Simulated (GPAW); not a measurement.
# Ballistic transport through a Ag chain with one P atom in line, from relaxation to T(E)

Aim: the conductance of a Ag chain with one P atom in line after relaxation, and whether geometry, basis or functional moves it most.

Program: GPAW 26.7.0. Level of theory: GPAW LCAO, PAW setups; relaxation of the junction within the symmetry of its start, lead ends held, in the first sound run; inputs show where later runs differ. Results are calculated unless marked as measured.

### Step 1. The structure

The cell holds 15 atoms: 14 Ag and 1 P. Cell: a = 9.000 Å, b = 9.000 Å, c = 39.233 Å, α = 90.0°, β = 90.0°, γ = 90.0°. Regions: left lead, 7 atoms (7 Ag); channel, 1 atom (1 P); right lead, 7 atoms (7 Ag). Vacuum lies along a and b. The structure is stacked along c, and the current runs across the ab planes.

### Step 2. Relaxation

Transmission follows bond lengths closely, so the atoms between the held lead ends are relaxed first, within whatever symmetry the start has.

Input file run.py:

```python
import json
from ase import Atoms
from ase.constraints import FixAtoms
from ase.optimize import BFGS
from gpaw import GPAW, FermiDirac

device = Atoms(
    ['Ag', 'Ag', 'Ag', 'Ag', 'Ag', 'Ag', 'Ag', 'P', 'Ag', 'Ag', 'Ag', 'Ag', 'Ag', 'Ag', 'Ag'],
    positions=[
        [4.50000, 4.50000, 1.33000],
        [4.50000, 4.50000, 3.99000],
        [4.50000, 4.50000, 6.65000],
        [4.50000, 4.50000, 9.31000],
        [4.50000, 4.50000, 11.97000],
        [4.50000, 4.50000, 14.63000],
        [4.50000, 4.50000, 17.29000],
        [4.50000, 4.50000, 19.61660],
        [4.50000, 4.50000, 21.94320],
        [4.50000, 4.50000, 24.60320],
        [4.50000, 4.50000, 27.26320],
        [4.50000, 4.50000, 29.92320],
        [4.50000, 4.50000, 32.58320],
        [4.50000, 4.50000, 35.24320],
        [4.50000, 4.50000, 37.90320]],
    cell=[[9.0, 0.0, 0.0], [0.0, 9.0, 0.0], [0.0, 0.0, 39.2332]],
    pbc=True)

device.set_constraint(FixAtoms([0, 1, 2, 3, 4, 5, 9, 10, 11, 12, 13, 14]))
device.calc = GPAW(mode='lcao', basis='dzp', xc='PBE', h=0.18,
                   kpts={'size': (1, 1, 2), 'gamma': True},
                   symmetry={'tolerance': 1e-3, 'extra_ids': [1, 1, 1, 1, 1, 1, 0, 0, 0, 1, 1, 1, 1, 1, 1]},
                   occupations=FermiDirac(0.1), maxiter=250,
                   mixer=dict(beta=0.1, nmaxold=8, weight=100.0),
                   convergence=dict(density=0.0001), txt='relax.txt')
path = []
opt = BFGS(device, maxstep=0.15)
opt.attach(lambda: path.append((device.get_potential_energy(), device.positions.tolist(), device.get_forces().tolist())))
relaxed = bool(opt.run(fmax=0.05, steps=50))
json.dump(dict(relaxed=relaxed, path=path, positions=device.positions.tolist(), moments=device.get_magnetic_moments().tolist(),
               forces=device.get_forces(apply_constraint=False).tolist()), open('result.json', 'w'))
```

Command:

```sh
> OMP_NUM_THREADS=1 OPENBLAS_NUM_THREADS=1 python run.py
```

What it wrote:

```text
Step          Energy          fmax
BFGS:    0      -15.613409        0.032844
```

Elapsed: 88 s, on 1 thread of Arm Neoverse V2, shared host; peak memory 1.9 GiB.

The starting forces already met the threshold, so no step was taken. The largest force left on a free atom is 0.033 eV/Å.

### Step 3. GPAW, dzp

Localised orbitals split the wire into layers that couple to their neighbours alone, which is what the Green's function method needs; double zeta with polarisation is the usual level for numbers.

This step: GPAW LCAO, PAW setups; Landauer transmission from Green's functions with principal layers (ASE), zero bias (GPAW 26.7.0).

Input file run.py:

```python
import json
import numpy as np
from ase import Atoms
from ase.transport.calculators import TransportCalculator
from gpaw import GPAW, FermiDirac
from gpaw.lcao.tools import get_lcao_hamiltonian
from scipy.linalg import eigh

# The junction with lead layers at both ends, along the third cell vector
device = Atoms(
    ['Ag', 'Ag', 'Ag', 'Ag', 'Ag', 'Ag', 'Ag', 'P', 'Ag', 'Ag', 'Ag', 'Ag', 'Ag', 'Ag', 'Ag'],
    positions=[
        [4.50000, 4.50000, 1.33000],
        [4.50000, 4.50000, 3.99000],
        [4.50000, 4.50000, 6.65000],
        [4.50000, 4.50000, 9.31000],
        [4.50000, 4.50000, 11.97000],
        [4.50000, 4.50000, 14.63000],
        [4.50000, 4.50000, 17.29000],
        [4.50000, 4.50000, 19.61660],
        [4.50000, 4.50000, 21.94320],
        [4.50000, 4.50000, 24.60320],
        [4.50000, 4.50000, 27.26320],
        [4.50000, 4.50000, 29.92320],
        [4.50000, 4.50000, 32.58320],
        [4.50000, 4.50000, 35.24320],
        [4.50000, 4.50000, 37.90320]],
    cell=[[9.0, 0.0, 0.0], [0.0, 9.0, 0.0], [0.0, 0.0, 39.2332]],
    pbc=True)

# One principal layer of the lead: the first 4 atoms of the device
lead = Atoms(
    ['Ag', 'Ag', 'Ag', 'Ag'],
    positions=[
        [4.50000, 4.50000, 1.33000],
        [4.50000, 4.50000, 3.99000],
        [4.50000, 4.50000, 6.65000],
        [4.50000, 4.50000, 9.31000]],
    cell=[[9.0, 0.0, 0.0], [0.0, 9.0, 0.0], [0.0, 0.0, 10.64]],
    pbc=True)

settings = dict(mode='lcao', basis='dzp', xc='PBE', h=0.2,
                occupations=FermiDirac(0.1), maxiter=250,
                mixer=dict(beta=0.1, nmaxold=8, weight=100.0),
                convergence=dict(density=0.0001))
energies = np.arange(-2, 2 + 1e-9, 0.025)
eta = 0.0001
n1, n2 = 1, 1
# k and -k transmit alike, so half of the mesh across the current serves
mesh = [(i, j) for i in range(n1) for j in range(n2) if (i, j) <= (-i % n1, -j % n2)]
weights = np.array([1 if (i, j) == (-i % n1, -j % n2) else 2 for i, j in mesh]) / (n1 * n2)


def ground_state(atoms, size, txt):
    atoms.calc = GPAW(kpts={'size': size, 'gamma': True}, symmetry={'tolerance': 1e-3}, txt=txt, **settings)
    atoms.get_potential_energy()
    return atoms.calc.get_fermi_level()


def blocks(atoms, fermi, points, nz, cells):
    """H - E_F S and S between cell 0 and the cells above it, at each point across the current."""
    kz = np.arange(nz) / nz
    calc = atoms.calc.fixed_density(kpts=[(*k, z) for k in points for z in kz], symmetry='off', txt=None)
    H, S = get_lcao_hamiltonian(calc)
    H = (H - fermi * S).reshape(len(H), len(points), nz, *S.shape[1:])
    S = S.reshape(H.shape[1:])
    phases = [np.exp(-2j * np.pi * kz * R) / nz for R in cells]
    return [(np.einsum('skzij,z->ksij', H, p), np.einsum('kzij,z->kij', S, p)) for p in phases]


def pair(a, b):
    return np.block([[a, b], [b.T.conj(), a]])


def count_channels(h, s, cells, nk=240):
    """Half the number of times that the lead's bands cross each energy, unfolded to its shortest repeat."""
    b = len(h) // cells
    bands = []
    for k in (np.arange(nk + 1) + 0.5) / nk:
        hk, sk = h[:b, :b].copy(), s[:b, :b].copy()
        for R in range(1, cells):
            phase, block = np.exp(2j * np.pi * k * R), slice(R * b, (R + 1) * b)
            hk += h[:b, block] * phase + (h[:b, block] * phase).T.conj()
            sk += s[:b, block] * phase + (s[:b, block] * phase).T.conj()
        w, u = eigh(sk)
        x = u[:, w > 1e-5] / w[w > 1e-5]**0.5  # drop near-dependent combinations
        bands.append(np.r_[eigh(x.T.conj() @ hk @ x, eigvals_only=True), [1e9] * (w <= 1e-5).sum()])
    below = np.array(bands)[:, :, None] < energies
    return (below[1:] != below[:-1]).sum((0, 1)) / 2


fermi_lead = ground_state(lead, (1, 1, 11), 'lead.txt')
fermi_device = ground_state(device, (1, 1, 2), 'device.txt')
T, channels, eigen, tail, misfit, shifts = [], [], [], 0.0, 0.0, []
for first in range(0, len(mesh), 493):
    points = [(i / n1, j / n2) for i, j in mesh[first:first + 493]]
    (H0k, S0k), (H1k, S1k), (H2k, _) = blocks(lead, fermi_lead, points, 5, range(3))
    [(Hk, Sk)] = blocks(device, fermi_device, points, 2, [0])
    tail = max(tail, abs(H2k).max())
    for H0, S0, H1, S1, H, S in zip(H0k, S0k, H1k, S1k, Hk, Sk):
        n = len(S0)
        # Shift the lead onto the potential of the device's first layer
        shift = ((H[:, 0, 0] - H0[:, 0, 0]) / S0[0, 0]).real.mean()
        shifts.append(shift)
        misfit = max(misfit, abs(H[:, :n, :n] - H0 - shift * S0).max())
        Tk, Ck, Ek = [], [], []
        for s in range(len(H)):
            t = s % len(H0)  # a lead without moments serves both spins
            h1, s1 = pair(H0[t] + shift * S0, H1[t] + shift * S1), pair(S0, S1)
            leads = dict(h1=h1, s1=s1, energies=energies, eta=eta, eta1=eta, eta2=eta)
            calc = TransportCalculator(h=H[s], s=S, eigenchannels=3, **leads)
            Tk.append(calc.get_transmission())
            Ek.append(np.sort(calc.eigenchannels_ne, axis=0)[::-1])
            Ck.append(count_channels(h1, s1, 8))
        T.append(Tk)
        channels.append(Ck)
        eigen.append(Ek)
T, channels = np.array(T), np.array(channels)
mean, open_channels = np.einsum('kse,k->se', T, weights), np.einsum('kse,k->se', channels, weights)

print(f'basis functions: device {len(S)}, principal layer {n}')
print(f'Fermi level: lead {fermi_lead:.4f} eV, device {fermi_device:.4f} eV; lead shifted by {np.mean(shifts):.4f} eV')
print(f'largest coupling past the next layer {tail:.2e} eV, largest misfit of the first layer {misfit:.3f} eV')
print('  E-E_F (eV)   ' + 'T (one spin)  channels')
for e, t, c in zip(energies, mean.T, open_channels.T):
    print(f'{e:10.3f}  ', *[f'{x:11.4e}' for x in t], *[f'{x:9.4f}' for x in c])

kT = 8.617333e-5 * 300
fine = np.linspace(energies[0], energies[-1], 4001)
both = np.exp(np.interp(fine, energies, np.log(np.maximum(mean.sum(0) * 2 / len(mean), 1e-30))))
fermi = lambda mu: 1 / (1 + np.exp(np.clip((fine - mu) / kT, -200, 200)))
slope = fermi(0) * (1 - fermi(0)) / kT
G = np.trapezoid(both * slope, fine) / 2
seebeck = -np.trapezoid(both * slope * fine, fine) / (2 * G * 300) * 1e6
print(f'conductance at 300 K: {G:.5g} G0 a cell; thermopower {seebeck:.4g} uV/K')
bias = [0.1, 0.2, 0.5, 1.0, 1.5, 2.0]
current = [38.74 * np.trapezoid(both * (fermi(V / 2) - fermi(-V / 2)), fine) for V in bias]
for V, I in zip(bias, current):
    print(f'current from the zero-bias T(E) at {V} V: {I:.5g} uA')
zero = abs(energies).argmin()
json.dump(dict(energies=energies.tolist(), T=mean.tolist(), channels=open_channels.tolist(), G=G, seebeck=seebeck,
               bias=bias, current=current, tail=tail, misfit=misfit, shift=np.mean(shifts), n_device=len(S), n_lead=n,
               fermi=[fermi_lead, fermi_device], energy=device.get_potential_energy(),
               moments=device.get_magnetic_moments().tolist(), mesh=mesh, weights=weights.tolist(),
               T_k=T[:, :, zero].tolist(), eigen=np.array(eigen[0]).tolist()), open('result.json', 'w'))
```

What it wrote:

```text
basis functions: device 391, principal layer 108
Fermi level: lead -3.7843 eV, device -3.8069 eV; lead shifted by -0.0005 eV
largest coupling past the next layer 3.56e-05 eV, largest misfit of the first layer 0.092 eV
  E-E_F (eV)   T (one spin)  channels
    -2.000    1.0809e-01    3.0000
    -1.975    9.6514e-02    3.0000
    -1.950    8.5501e-02    3.0000
    -1.925    7.5084e-02    3.0000
    -1.900    6.5290e-02    3.0000
    -1.875    5.6132e-02    3.0000
    -1.850    4.7591e-02    3.0000
    -1.825    3.9588e-02    3.0000
    -1.800    3.1917e-02    3.0000
    -1.775    2.4440e-02    1.0000
    -1.750    1.9956e-02    1.0000
    -1.725    1.5964e-02    1.0000
    -1.700    1.2425e-02    1.0000
    -1.675    9.2587e-03    1.0000
    -1.650    6.3214e-03    1.0000
    -1.625    3.3532e-03    1.0000
[...]
1.825    3.7563e-01    1.0000
     1.850    3.7441e-01    1.0000
     1.875    3.7316e-01    1.0000
     1.900    3.7190e-01    1.0000
     1.925    3.7062e-01    1.0000
     1.950    3.6932e-01    1.0000
     1.975    3.6800e-01    1.0000
     2.000    3.6666e-01    1.0000
conductance at 300 K: 0.58606 G0 a cell; thermopower 1.822 uV/K
current from the zero-bias T(E) at 0.1 V: 4.5364 uA
current from the zero-bias T(E) at 0.2 V: 9.0466 uA
current from the zero-bias T(E) at 0.5 V: 22.18 uA
current from the zero-bias T(E) at 1.0 V: 41.877 uA
current from the zero-bias T(E) at 1.5 V: 59.075 uA
current from the zero-bias T(E) at 2.0 V: 73.301 uA
```

The job ended after 1.8 min (1 thread; peak memory 1.4 GiB).

Numbers from this step:

```yaml
conductance: 0.5861 G₀
thermopower: 1.822 μV/K
largest_coupling_past_the_next_principal_layer: 3.56e-5 eV
largest_misfit_of_the_first_principal_layer: 0.09204 eV
shift_that_aligns_the_lead: -5.45e-4 eV
basis_functions_of_the_junction: 391
basis_functions_of_a_principal_layer: 108
transmission_at_the_fermi_level_one_spin: 0.5877
open_channels_of_the_lead_at_the_fermi_level_one_spin: 1
```

One spin. The transmission, zone mean by energy, zero at the Fermi level:

| energy (eV) | transmission, zone mean |
| --- | --- |
| -2.000 | 0.108 |
| -1.800 | 0.0319 |
| -1.600 | 1.4e-7 |
| -1.400 | 7.7e-9 |
| -1.200 | 4.7e-9 |
| -1.000 | 0.182 |
| -0.800 | 0.391 |
| -0.600 | 0.454 |
| -0.400 | 0.518 |
| -0.200 | 0.585 |
| -0.100 | 0.595 |
| 0.000 | 0.588 |
| 0.200 | 0.538 |
| 0.400 | 0.482 |
| 0.600 | 0.442 |
| 0.800 | 0.420 |
| 1.000 | 0.408 |
| 1.200 | 0.401 |
| 1.400 | 0.394 |
| 1.600 | 0.386 |
| 1.800 | 0.377 |
| 2.000 | 0.367 |

Crossings of the lead's bands, unfolded to its shortest repeat. Table of open channels, zone mean by energy, zero at the Fermi level:

```
energy (eV)  open channels, zone mean
     -2.000                         3
     -1.900                         3
     -1.800                         3
     -1.700                         1
     -1.600                         0
     -1.500                         0
     -1.400                         0
     -1.300                         0
     -1.200                         0
     -1.100                         0
     -1.000                         1
     -0.900                         1
     -0.800                         1
     -0.700                         1
     -0.600                         1
     -0.500                         1
     -0.400                         1
     -0.300                         1
     -0.200                         1
     -0.100                         1
      0.000                         1
      0.100                         1
      0.200                         1
      0.300                         1
      0.400                         1
      0.500                         1
      0.600                         1
      0.700                         1
      0.800                         1
      0.900                         1
      1.000                         1
      1.100                         1
      1.200                         1
      1.300                         1
      1.400                         1
      1.500                         1
      1.600                         1
      1.700                         1
      1.800                         1
      1.900                         1
      2.000                         1
```

Not self-consistent under bias; the bias window is split evenly. Table of current through one cell, from the zero-bias transmission by bias:

```csv
bias (V),"current through one cell, from the zero-bias transmission (μA)"
0.100,4.54
0.200,9.05
0.500,22.2
1.000,41.9
1.500,59.1
2.000,73.3
```

Table of transmission of the three most open eigenchannels by energy, zero at the Fermi level:

```
energy (eV)  channel 1  channel 2  channel 3
     -2.000     0.0846     0.0117     0.0117
     -1.900     0.0538    0.00574    0.00574
     -1.800     0.0294    0.00125    0.00125
     -1.700     0.0124     4.9e-9    1.4e-12
     -1.600     1.4e-7     4.9e-9    1.3e-12
     -1.500     5.3e-9    1.4e-12          0
     -1.400     7.7e-9    2.1e-12          0
     -1.300     4.5e-9          0          0
     -1.200     4.7e-9          0          0
     -1.100    7.2e-10    2.3e-10    2.3e-10
     -1.000      0.182    2.7e-10    8.4e-11
     -0.900      0.320     3.3e-9          0
     -0.800      0.391     4.1e-9    1.1e-12
     -0.700      0.430     4.4e-9    1.3e-12
     -0.600      0.454     4.6e-9    1.3e-12
     -0.500      0.482     4.7e-9    1.3e-12
     -0.400      0.518     4.8e-9    1.3e-12
     -0.300      0.556     4.8e-9    1.3e-12
     -0.200      0.585     4.9e-9    1.3e-12
     -0.100      0.595     4.9e-9    1.3e-12
      0.000      0.588     5.0e-9    1.3e-12
      0.100      0.566     5.0e-9    1.3e-12
      0.200      0.538     5.0e-9    1.3e-12
      0.300      0.508     5.0e-9    1.3e-12
      0.400      0.482     5.1e-9    1.3e-12
      0.500      0.459     5.1e-9    1.3e-12
      0.600      0.442     5.1e-9    1.3e-12
      0.700      0.429     5.1e-9    1.2e-12
      0.800      0.420     5.1e-9    1.2e-12
      0.900      0.413     5.1e-9    1.2e-12
      1.000      0.408     5.1e-9    1.2e-12
      1.100      0.404     5.1e-9    1.2e-12
      1.200      0.401     5.1e-9    1.2e-12
      1.300      0.397     5.1e-9    1.2e-12
      1.400      0.394     5.1e-9    1.2e-12
      1.500      0.390     5.1e-9    1.2e-12
      1.600      0.386     5.1e-9    1.1e-12
      1.700      0.381     5.1e-9    1.1e-12
      1.800      0.377     5.1e-9    1.1e-12
      1.900      0.372     5.0e-9    1.1e-12
      2.000      0.367     5.0e-9    1.1e-12
```

Couplings past the next layer reach 3.6e-5 eV, small enough to drop; the matrix elements of the cell's first layer differ from the bulk lead's by up to 0.092 eV. That layer keeps its own values in the calculation, and only beyond it is the lead taken as perfect. The Fermi levels of lead and junction count from different zeros of potential, one for each periodic cell; with both set to zero, the small remaining shift is what aligns them. By hand: G = 0.5861 × 77.48 μS = 45.4 μS, a resistance of 22.0 kΩ; at 0.1 V a linear junction would pass 4.54 μA, and the integral over the bias window gives 4.54 μA. Mott's formula, S = -(π²/3)(k_B²T/e) d ln T/dE, has the prefactor 7.33 μV/K·eV at 300 K; T = 0.5910 at -0.025 eV and 0.5833 at 0.025 eV give a slope of -0.261 per eV and S = 1.92 μV/K, beside 1.82 μV/K from the thermal integral, which interpolates the same grid.

[end of part 1 of 3]

[Logs are printed without paths, hosts, clocks, repeated set-up lines and the standing remarks that a program may print on its own settings, such as how far it seeks lower states.]

[Hosts, paths, dates, database ids (printed as entryN), source tags and the programs' standing remarks are cut or masked in the printed files.]
